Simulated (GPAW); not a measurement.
# SnS2 (2H monolayer): sheet polarisability

Aim: the sheet polarisability of SnS2 (2H monolayer), with and without local fields.

Main program and level: GPAW 26.7.0; PBE and many-body steps on it, plane waves.

## Step 1: Starting point

The cell holds 3 atoms: 1 Sn and 2 S. Cell: a = 3.609 Å, b = 3.609 Å, c = 14.200 Å, α = 90.0°, β = 90.0°, γ = 120.0°. Vacuum lies along c.

Structure file:

```xyz
3
Lattice="3.6087 0.0000 0.0000 -1.8043 3.1252 0.0000 0.0000 0.0000 14.2000" Properties=species:S:1:pos:R:3
Sn    0.0000    2.0835    7.1000
S     1.8043    1.0417    8.7142
S     1.8043    1.0417    5.4858
```

The structure was relaxed with PBE. The runs that relaxed it are not among those shown.

## Step 2: Empty states on the mesh, 15×15×1 mesh, 212 bands

This step: GPAW 26.7.0; DFT, PBE, plane waves, PAW.

The sums over transitions need many empty states on a uniform mesh; this step solves for them.

Input file run.py:

```python
import json
import numpy as np
from gpaw.mpi import world
from gpaw import GPAW

calc = GPAW('gs.gpw').fixed_density(kpts={'size': (15, 15, 1), 'gamma': True},
    nbands=247,
    convergence={'bands': 212},
    txt='nscf.txt')
calc.write('full.gpw', mode='all')
res = {}
kpts = calc.get_ibz_k_points()
res['kpts'] = kpts
res['eigenvalues'] = [calc.get_eigenvalues(kpt=k) for k in range(len(kpts))]
res['n_electrons'] = calc.get_number_of_electrons()

if world.rank == 0:
    with open('result.json', 'w') as f:
        json.dump(res, f, default=lambda x: x.tolist())
```

Run with:

```sh
> mpirun -n 4 gpaw python run.py
```

Numbers of over 12 decimals in the logs are rounded to 6 here.

The program printed:

```text
Diagonalizing LCAO Hamiltonian
Converting LCAO to pw mode
convergence criteria:
- Maximum integral of absolute [eigenst]ate change: 4e-08 eV^2 / valence electron
maximum number of iterations: 100

SCF iterations
|iter     |     time |      energy | eigst |  dens |
|iter:   1|  |             | +4.37 |       |
|iter:   2|  |             | +3.19 |       |
|iter:   3|  |             | +2.08 |       |
[...]
|iter:  14|  |             | -6.59 |       |
|iter:  15|  |             | -7.10 |       |
|iter:  16|  |             | -7.49c|       |
SCF steps: 16
  __  _  _
 | _ |_)|_||  |
 |__||  | ||/\| - 26.7.0

Input parameters:
  mode=PW(ecut=450.000000),
  convergence={'bands': 212},
  gpts=array([18, 18, 70]),
  kpts=MonkhorstPack(size=(15, 15, 1), gamma=True),
  maxiter=100,
  nbands=247,
  occupations=Occupations(name='fermi-dirac', width=0.001, fixmagmom=False),
  parallel={},
  xc=XC(name='PBE')
# Writing to full.gpw (mode='all')
  [... matrices ...]

timing:  # [seconds]
  Total: 0.115  # ━━━━━━━━━━━━━━━━━━━━━━━━━━━━━━━━━━━━━━━━━━━━━━━━━━━━━━━━━━━
```

Wall time 4 min (4 MPI ranks of Arm Neoverse V1, shared host); peak memory 1.3 GiB; 16 min of CPU time.

Numbers from this step:

| Quantity | Value |
| --- | --- |
| gap | 0.8222 eV |
| k of the valence top | 0, 0, 0 |
| k of the conduction bottom | 0.4667, 0, 0 |
| least direct gap | 1.116 eV |
| k points computed | 27 |
| lowest point of the top converged band, above the valence top | 65.1687 eV |

On this mesh the gap is 0.822 eV.

## Step 3: RPA response

The response function is computed on a frequency grid, with local fields up to the given cutoff.

This step: linear response, RPA, on PBE, plane waves, PAW.

Input file run.py:

```python
import json
import numpy as np
from gpaw.mpi import world
from gpaw.response.df import DielectricFunction

df = DielectricFunction('full.gpw',
    ecut=50,
    nbands=212,
    eta=0.2,
    frequencies={'type': 'nonlinear', 'domega0': 0.05, 'omega2': 10.0},
    intraband=False,
    truncation='2D',
    txt='df.txt')
res = {'optical': {}, 'eels': []}
for d in 'x':
    y0, y = df.get_polarizability(direction=d, xc='RPA', filename=None)
    res['optical'][d] = [y0.real, y0.imag, y.real, y.imag]
res['w'] = df.get_frequencies()
for q_c in [[0.0666666667, 0, 0], [0.2, 0, 0], [0.4666666667, 0, 0], [0.8, 0, 0], [1.2, 0, 0]]:
    res['eels'].append(df.get_eels_spectrum(q_c=q_c, xc='RPA', filename=None))

if world.rank == 0:
    with open('result.json', 'w') as f:
        json.dump(res, f, default=lambda x: x.tolist())
```

Run with:

```sh
> mpirun -n 4 gpaw python run.py
```

The program printed:

```text
Using integrator: PointIntegrator
NonLinearFrequencyDescriptor(from 0.000 to 90.317 eV, 382 points)
Nonperiodic BCs:  [False False  True]
Using integrator: PointIntegrator
NonLinearFrequencyDescriptor(from 0.000 to 90.317 eV, 382 points)
Nonperiodic BCs:  [False False  True]

Calculating chi0 body with:
    Ground state adapter containing:
    Number of spins: 1
    Number of kpoints: 225
    Number of irreducible kpoints: 27
    Number of completely occupied states: 13
    Number of partially occupied states: 13
    Occupied states memory: 4.498901 M / cpu

    Linear response parametrization:
    q_c: [0.0, 0.0, 0.0]
    Number of frequency points: 382
    Planewave cutoff: 50.0
    Number of bands: 212
    Number of planewaves: 125
    Broadening (eta): 0.2
    comm.size: 4
    kncomm.size: 4
    blockcomm.size: 1

    Memory estimate of potentially large arrays:
        chi0_wGG: 91.075897 M / cpu
Integrating chi0 body.

Symmetries of q_c:
    Direct symmetries (Uq -> q): 12
    Indirect symmetries (TUq -> q): 12
In total 24 allowed symmetries.

  [... matrices ...]
27 groups of equivalent kpoints. 88.0% reduction.

Integral kind: spectral function

Calculating chi0 optical extensions with:
    Ground state adapter containing:
    Number of spins: 1
    Number of kpoints: 225
    Number of irreducible kpoints: 27
    Number of completely occupied states: 13
    Number of partially occupied states: 13
    Occupied states memory: 4.498901 M / cpu

    Linear response parametrization:
    Number of frequency points: 382
    Planewave cutoff: 50.0
    Number of bands: 212
    Number of planewaves: 125
    Broadening (eta): 0.2
Integrating chi0 head and wings.

Symmetries of q_c:
    Direct symmetries (Uq -> q): 12
    Indirect symmetries (TUq -> q): 12
In total 24 allowed symmetries.

  [... matrices ...]
27 groups of equivalent kpoints. 88.0% reduction.

Integral kind: spectral function wings

Calculating chi0 body with:
    Ground state adapter containing:
    Number of spins: 1
    Number of kpoints: 225
    Number of irreducible kpoints: 27
    Number of completely occupied states: 13
    Number of partially occupied states: 13
    Occupied states memory: 4.498901 M / cpu

    Linear response parametrization:
    q_c: [0.0666666667, 0.0, 0.0]
    Number of frequency points: 382
    Planewave cutoff: 50.0
    Number of bands: 212
    Number of planewaves: 123
    Broadening (eta): 0.2
    comm.size: 4
    kncomm.size: 4
    blockcomm.size: 1

    Memory estimate of potentially large arrays:
        chi0_wGG: 88.184784 M / cpu
Integrating chi0 body.

Symmetries of q_c:
    Direct symmetries (Uq -> q): 4
    Indirect symmetries (TUq -> q): 0
In total 4 allowed symmetries.

  [... matrices ...]
120 groups of equivalent kpoints. 46.666667% reduction.

Integral kind: spectral function

[... 4 further calls ...]
```

Wall time 3.3 min (4 MPI ranks); peak memory 2.3 GiB.

This step gave:

* static polarisability of the sheet (Å): 3.562
* the same without local fields: 4.100

The static value is 3.56.

The Im polarisability of the sheet has structure finer than the step of the table below, so its rows give means over 1 eV, whole bins alone (the curve runs from 0 to 39.8 eV). Peaks (eV: height): xx, no local fields 3.4: 5.93, 5.4: 7.13; xx, local fields 3.4: 5.12, 6.0: 5.65.

RPA, broadening 0.2 eV. The Im polarisability of the sheet by photon energy; means over each step:

| photon energy (eV) | xx, no local fields (Å) | xx, local fields (Å) |
| --- | --- | --- |
| 1 | 0.178 | 0.161 |
| 2 | 1.33 | 1.24 |
| 3 | 3.91 | 3.36 |
| 4 | 3.42 | 2.98 |
| 5 | 5.22 | 3.99 |
| 6 | 6.32 | 5.25 |
| 7 | 3.15 | 3.13 |
| 8 | 1.55 | 1.31 |
| 9 | 1.50 | 1.12 |
| 10 | 1.54 | 1.24 |
| 11 | 1.13 | 0.986 |
| 12 | 0.835 | 0.770 |
| 13 | 0.634 | 0.615 |
| 14 | 0.446 | 0.522 |
| 15 | 0.295 | 0.388 |
| 16 | 0.237 | 0.340 |
| 17 | 0.176 | 0.265 |
| 18 | 0.150 | 0.238 |
| 19 | 0.106 | 0.211 |
| 20 | 0.0844 | 0.176 |
| 21 | 0.0681 | 0.149 |
| 22 | 0.0583 | 0.138 |
| 23 | 0.0475 | 0.126 |
| 24 | 0.0550 | 0.113 |
| 25 | 0.0777 | 0.121 |
| 26 | 0.0672 | 0.112 |
| 27 | 0.131 | 0.145 |
| 28 | 0.0574 | 0.0946 |
| 29 | 0.0371 | 0.0666 |
| 30 | 0.0416 | 0.0670 |
| 31 | 0.0428 | 0.0675 |
| 32 | 0.0327 | 0.0528 |
| 33 | 0.0242 | 0.0363 |
| 34 | 0.0264 | 0.0312 |
| 35 | 0.0271 | 0.0293 |
| 36 | 0.0297 | 0.0297 |
| 37 | 0.0309 | 0.0292 |
| 38 | 0.0266 | 0.0253 |
| 39 | 0.0260 | 0.0243 |

## Step 4: RPA response, local-field cutoff (15×15×1 mesh, 212 bands, screening to 100 eV, broadening 0.2 eV)

run.py, as its differences from that of step 3:

```diff
@@ -6,3 +6,3 @@
 df = DielectricFunction('full.gpw',
-    ecut=50,
+    ecut=100,
     nbands=212,
@@ -18,3 +18,3 @@
 res['w'] = df.get_frequencies()
-for q_c in [[0.0666666667, 0, 0], [0.2, 0, 0], [0.4666666667, 0, 0], [0.8, 0, 0], [1.2, 0, 0]]:
+for q_c in [[0.4666666667, 0, 0]]:
     res['eels'].append(df.get_eels_spectrum(q_c=q_c, xc='RPA', filename=None))
```

Run with:

```sh
> mpirun -n 4 gpaw python run.py
```

The program printed:

```text
Using integrator: PointIntegrator
NonLinearFrequencyDescriptor(from 0.000 to 90.317 eV, 382 points)
Nonperiodic BCs:  [False False  True]
Using integrator: PointIntegrator
NonLinearFrequencyDescriptor(from 0.000 to 90.317 eV, 382 points)
Nonperiodic BCs:  [False False  True]

Calculating chi0 body with:
    Ground state adapter containing:
    Number of spins: 1
    Number of kpoints: 225
    Number of irreducible kpoints: 27
    Number of completely occupied states: 13
    Number of partially occupied states: 13
    Occupied states memory: 4.498901 M / cpu

    Linear response parametrization:
    q_c: [0.0, 0.0, 0.0]
    Number of frequency points: 382
    Planewave cutoff: 100.0
    Number of bands: 212
    Number of planewaves: 341
    Broadening (eta): 0.2
    comm.size: 4
    kncomm.size: 4
    blockcomm.size: 1

    Memory estimate of potentially large arrays:
        chi0_wGG: 677.785370 M / cpu
Integrating chi0 body.

Symmetries of q_c:
    Direct symmetries (Uq -> q): 12
    Indirect symmetries (TUq -> q): 12
In total 24 allowed symmetries.

  [... matrices ...]
27 groups of equivalent kpoints. 88.0% reduction.

Integral kind: spectral function

Calculating chi0 optical extensions with:
    Ground state adapter containing:
    Number of spins: 1
    Number of kpoints: 225
    Number of irreducible kpoints: 27
    Number of completely occupied states: 13
    Number of partially occupied states: 13
    Occupied states memory: 4.498901 M / cpu

    Linear response parametrization:
    Number of frequency points: 382
    Planewave cutoff: 100.0
    Number of bands: 212
    Number of planewaves: 341
    Broadening (eta): 0.2
Integrating chi0 head and wings.

Symmetries of q_c:
    Direct symmetries (Uq -> q): 12
    Indirect symmetries (TUq -> q): 12
In total 24 allowed symmetries.

  [... matrices ...]
27 groups of equivalent kpoints. 88.0% reduction.

Integral kind: spectral function wings

Calculating chi0 body with:
    Ground state adapter containing:
    Number of spins: 1
    Number of kpoints: 225
    Number of irreducible kpoints: 27
    Number of completely occupied states: 13
    Number of partially occupied states: 13
    Occupied states memory: 4.498901 M / cpu

    Linear response parametrization:
    q_c: [0.4666666667, 0.0, 0.0]
    Number of frequency points: 382
    Planewave cutoff: 100.0
    Number of bands: 212
    Number of planewaves: 366
    Broadening (eta): 0.2
    comm.size: 4
    kncomm.size: 4
    blockcomm.size: 1

    Memory estimate of potentially large arrays:
        chi0_wGG: 780.810425 M / cpu
Integrating chi0 body.

Symmetries of q_c:
    Direct symmetries (Uq -> q): 4
    Indirect symmetries (TUq -> q): 0
In total 4 allowed symmetries.

  [... matrices ...]
120 groups of equivalent kpoints. 46.666667% reduction.

Integral kind: spectral function
```

Run time: 93 s. Hardware: 4 MPI ranks; peak memory 9 GiB; 6.2 min of CPU time.

This step gave:

| Item | Value |
| --- | --- |
| static polarisability of the sheet (Å) | 3.486 |
| the same without local fields | 4.100 |

The static value is 3.49.

## Step 5: RPA response, fewer bands (15×15×1 mesh, 15 bands, screening to 50 eV, broadening 0.2 eV)

run.py, as its differences from that of step 4:

```diff
@@ -6,4 +6,4 @@
 df = DielectricFunction('full.gpw',
-    ecut=100,
-    nbands=212,
+    ecut=50,
+    nbands=15,
     eta=0.2,
@@ -18,3 +18,3 @@
 res['w'] = df.get_frequencies()
-for q_c in [[0.4666666667, 0, 0]]:
+for q_c in []:
     res['eels'].append(df.get_eels_spectrum(q_c=q_c, xc='RPA', filename=None))
```

Run with:

```sh
> mpirun -n 4 gpaw python run.py
```

The program printed:

```text
Using integrator: PointIntegrator
NonLinearFrequencyDescriptor(from 0.000 to 26.355 eV, 253 points)
Nonperiodic BCs:  [False False  True]
Using integrator: PointIntegrator
NonLinearFrequencyDescriptor(from 0.000 to 26.355 eV, 253 points)
Nonperiodic BCs:  [False False  True]

Calculating chi0 body with:
    Ground state adapter containing:
    Number of spins: 1
    Number of kpoints: 225
    Number of irreducible kpoints: 27
    Number of completely occupied states: 13
    Number of partially occupied states: 13
    Occupied states memory: 4.498901 M / cpu

    Linear response parametrization:
    q_c: [0.0, 0.0, 0.0]
    Number of frequency points: 253
    Planewave cutoff: 50.0
    Number of bands: 15
    Number of planewaves: 125
    Broadening (eta): 0.2
    comm.size: 4
    kncomm.size: 4
    blockcomm.size: 1

    Memory estimate of potentially large arrays:
        chi0_wGG: 60.319901 M / cpu
Integrating chi0 body.

Symmetries of q_c:
    Direct symmetries (Uq -> q): 12
    Indirect symmetries (TUq -> q): 12
In total 24 allowed symmetries.

  [... matrices ...]
27 groups of equivalent kpoints. 88.0% reduction.

Integral kind: spectral function

Calculating chi0 optical extensions with:
    Ground state adapter containing:
    Number of spins: 1
    Number of kpoints: 225
    Number of irreducible kpoints: 27
    Number of completely occupied states: 13
    Number of partially occupied states: 13
    Occupied states memory: 4.498901 M / cpu

    Linear response parametrization:
    Number of frequency points: 253
    Planewave cutoff: 50.0
    Number of bands: 15
    Number of planewaves: 125
    Broadening (eta): 0.2
Integrating chi0 head and wings.

Symmetries of q_c:
    Direct symmetries (Uq -> q): 12
    Indirect symmetries (TUq -> q): 12
In total 24 allowed symmetries.

  [... matrices ...]
27 groups of equivalent kpoints. 88.0% reduction.

Integral kind: spectral function wings
```

The job ended after 5 s (4 MPI ranks; peak memory 1.4 GiB).

This step gave:

| Item | Value |
| --- | --- |
| static polarisability of the sheet (Å) | 2.594 |
| the same without local fields | 2.799 |

## Step 6: RPA response, scissors (15×15×1 mesh, 212 bands, screening to 50 eV, broadening 0.2 eV)

run.py, as its differences from that of step 5:

```diff
@@ -7,3 +7,3 @@
     ecut=50,
-    nbands=15,
+    nbands=212,
     eta=0.2,
@@ -12,2 +12,3 @@
     truncation='2D',
+    eshift=1.5,
     txt='df.txt')
```

Run with:

```sh
> mpirun -n 4 gpaw python run.py
```

The program printed:

```text
Using integrator: PointIntegrator
NonLinearFrequencyDescriptor(from 0.000 to 90.317 eV, 382 points)
Nonperiodic BCs:  [False False  True]
Using integrator: PointIntegrator
NonLinearFrequencyDescriptor(from 0.000 to 90.317 eV, 382 points)
Nonperiodic BCs:  [False False  True]

Calculating chi0 body with:
    Ground state adapter containing:
    Number of spins: 1
    Number of kpoints: 225
    Number of irreducible kpoints: 27
    Number of completely occupied states: 13
    Number of partially occupied states: 13
    Occupied states memory: 4.498901 M / cpu

[...]
Ground state adapter containing:
    Number of spins: 1
    Number of kpoints: 225
    Number of irreducible kpoints: 27
    Number of completely occupied states: 13
    Number of partially occupied states: 13
    Occupied states memory: 4.498901 M / cpu

    Linear response parametrization:
    Number of frequency points: 382
    Planewave cutoff: 50.0
    Number of bands: 212
    Number of planewaves: 125
    Broadening (eta): 0.2
Integrating chi0 head and wings.

Symmetries of q_c:
    Direct symmetries (Uq -> q): 12
    Indirect symmetries (TUq -> q): 12
In total 24 allowed symmetries.

  [... matrices ...]
27 groups of equivalent kpoints. 88.0% reduction.

Integral kind: spectral function wings
```

Wall time 22 s (4 MPI ranks); peak memory 2.1 GiB; 87 s of CPU time.

Numbers from this step:

- static polarisability of the sheet (Å): 2.696
- the same without local fields: 3.071

The static value is 2.70.

The Im polarisability of the sheet has structure finer than the step of the table below, so its rows give means over 1 eV, whole bins alone (the curve runs from 0 to 39.8 eV). Peaks (eV: height): xx, no local fields 4.8: 5.66, 7.0: 7.22; xx, local fields 5.0: 5.03, 7.0: 5.87.

RPA, broadening 0.2 eV. Im polarisability of the sheet against photon energy; means over each step:

| photon energy (eV) | xx, no local fields (Å) | xx, local fields (Å) |
| --- | --- | --- |
| 1 | 0.0402 | 0.0353 |
| 2 | 0.113 | 0.101 |
| 3 | 0.602 | 0.558 |
| 4 | 2.33 | 2.09 |
| 5 | 4.54 | 4.04 |
| 6 | 3.51 | 2.70 |
| 7 | 6.48 | 5.22 |
| 8 | 5.03 | 4.53 |
| 9 | 1.81 | 1.84 |
| 10 | 1.51 | 1.22 |
| 11 | 1.65 | 1.26 |
| 12 | 1.29 | 1.11 |
| 13 | 0.974 | 0.894 |
| 14 | 0.748 | 0.723 |
| 15 | 0.540 | 0.556 |
| 16 | 0.355 | 0.481 |
| 17 | 0.269 | 0.366 |
| 18 | 0.201 | 0.319 |
| 19 | 0.165 | 0.251 |
| 20 | 0.125 | 0.238 |
| 21 | 0.0950 | 0.202 |
| 22 | 0.0763 | 0.170 |
| 23 | 0.0644 | 0.145 |
| 24 | 0.0511 | 0.142 |
| 25 | 0.0468 | 0.123 |
| 26 | 0.0744 | 0.123 |
| 27 | 0.0647 | 0.119 |
| 28 | 0.106 | 0.134 |
| 29 | 0.0988 | 0.133 |
| 30 | 0.0396 | 0.0756 |
| 31 | 0.0405 | 0.0701 |
| 32 | 0.0434 | 0.0713 |
| 33 | 0.0388 | 0.0644 |
| 34 | 0.0267 | 0.0459 |
| 35 | 0.0253 | 0.0342 |
| 36 | 0.0271 | 0.0314 |
| 37 | 0.0284 | 0.0303 |
| 38 | 0.0306 | 0.0301 |
| 39 | 0.0295 | 0.0283 |

## Step 7: RPA response, no empty band (15×15×1 mesh, 13 bands, screening to 30 eV, broadening 0.2 eV)

run.py, as its differences from that of step 6:

```diff
@@ -6,4 +6,4 @@
 df = DielectricFunction('full.gpw',
-    ecut=50,
-    nbands=212,
+    ecut=30,
+    nbands=13,
     eta=0.2,
@@ -12,3 +12,2 @@
     truncation='2D',
-    eshift=1.5,
     txt='df.txt')
```

Run with:

```sh
> mpirun -n 4 gpaw python run.py
```

The program printed:

```text
Using integrator: PointIntegrator
NonLinearFrequencyDescriptor(from 0.000 to 21.599 eV, 229 points)
Nonperiodic BCs:  [False False  True]
Using integrator: PointIntegrator
NonLinearFrequencyDescriptor(from 0.000 to 21.599 eV, 229 points)
Nonperiodic BCs:  [False False  True]

Calculating chi0 body with:
    Ground state adapter containing:
    Number of spins: 1
    Number of kpoints: 225
    Number of irreducible kpoints: 27
    Number of completely occupied states: 13
    Number of partially occupied states: 13
    Occupied states memory: 4.498901 M / cpu

[...]
Ground state adapter containing:
    Number of spins: 1
    Number of kpoints: 225
    Number of irreducible kpoints: 27
    Number of completely occupied states: 13
    Number of partially occupied states: 13
    Occupied states memory: 4.498901 M / cpu

    Linear response parametrization:
    Number of frequency points: 229
    Planewave cutoff: 30.0
    Number of bands: 13
    Number of planewaves: 67
    Broadening (eta): 0.2
Integrating chi0 head and wings.

Symmetries of q_c:
    Direct symmetries (Uq -> q): 12
    Indirect symmetries (TUq -> q): 12
In total 24 allowed symmetries.

  [... matrices ...]
27 groups of equivalent kpoints. 88.0% reduction.

Integral kind: spectral function wings
```

Wall time 3.9 s (4 MPI ranks); peak memory 0.51 GiB.

This step gave:

```
static polarisability of the sheet (Å) : 0
the same without local fields          : 0
```

The run ended normally, though the input holds a fault or crude settings.

The fault put into this input: no empty band.

## Step 8: The runs together

Times are wall times on 4 MPI ranks of Arm Neoverse V1, shared host, good to a factor of about two.

The polarisability of a sheet is α = (ε − 1) L / 4π, with L the height of the cell, and does not depend on L.

| run | static polarisability (Å) | without local fields | time |
| --- | --- | --- | --- |
| RPA response | 3.56 | 4.10 | 3.3 min |
| RPA response, local-field cutoff (15×15×1 mesh, 212 bands, screening to 100 eV, broadening 0.2 eV) | 3.49 | 4.10 | 93 s |
| RPA response, fewer bands (15×15×1 mesh, 15 bands, screening to 50 eV, broadening 0.2 eV) | 2.59 | 2.80 | 5 s |
| RPA response, scissors (15×15×1 mesh, 212 bands, screening to 50 eV, broadening 0.2 eV) | 2.70 | 3.07 | 22 s |

## Step 9: Results

```json
{"RPA response": "static polarisability (Å) 3.56", "RPA response, local-field cutoff (15×15×1 mesh, 212 bands, screening to 100 eV, broadening 0.2 eV)": "static polarisability (Å) 3.49", "RPA response, fewer bands (15×15×1 mesh, 15 bands, screening to 50 eV, broadening 0.2 eV)": "static polarisability (Å) 2.59", "RPA response, scissors (15×15×1 mesh, 212 bands, screening to 50 eV, broadening 0.2 eV)": "static polarisability (Å) 2.70"}
```

**Reading.** In the optical limit the electronic static polarisability (Å) is 3.56, against 4.10 without local fields. RPA response, local-field cutoff (15×15×1 mesh, 212 bands, screening to 100 eV, broadening 0.2 eV): static polarisability (Å) = 3.49. RPA response, fewer bands (15×15×1 mesh, 15 bands, screening to 50 eV, broadening 0.2 eV): static polarisability (Å) = 2.59. RPA response, scissors (15×15×1 mesh, 212 bands, screening to 50 eV, broadening 0.2 eV): static polarisability (Å) = 2.70. ε(0) converges slowly with a Γ-centred mesh, and this one is not shown settled. Unless a shift is named, the levels are those of the density functional, and only a kernel with a long-range part can bind an exciton.

[Paths, hosts, dates, memory and timing lines, banners, echoed tables and standing remarks are left out of the program output.]

[Logs are printed without paths, hosts, clocks, repeated set-up lines and the standing remarks that a program may print on its own settings, such as how far it seeks lower states.]

[Runs of the session that timed out or met a known fault of the program may be left out.]

[Hosts, paths, dates, database ids (printed as entryN), source tags and the programs' standing remarks are cut or masked in the printed files.]
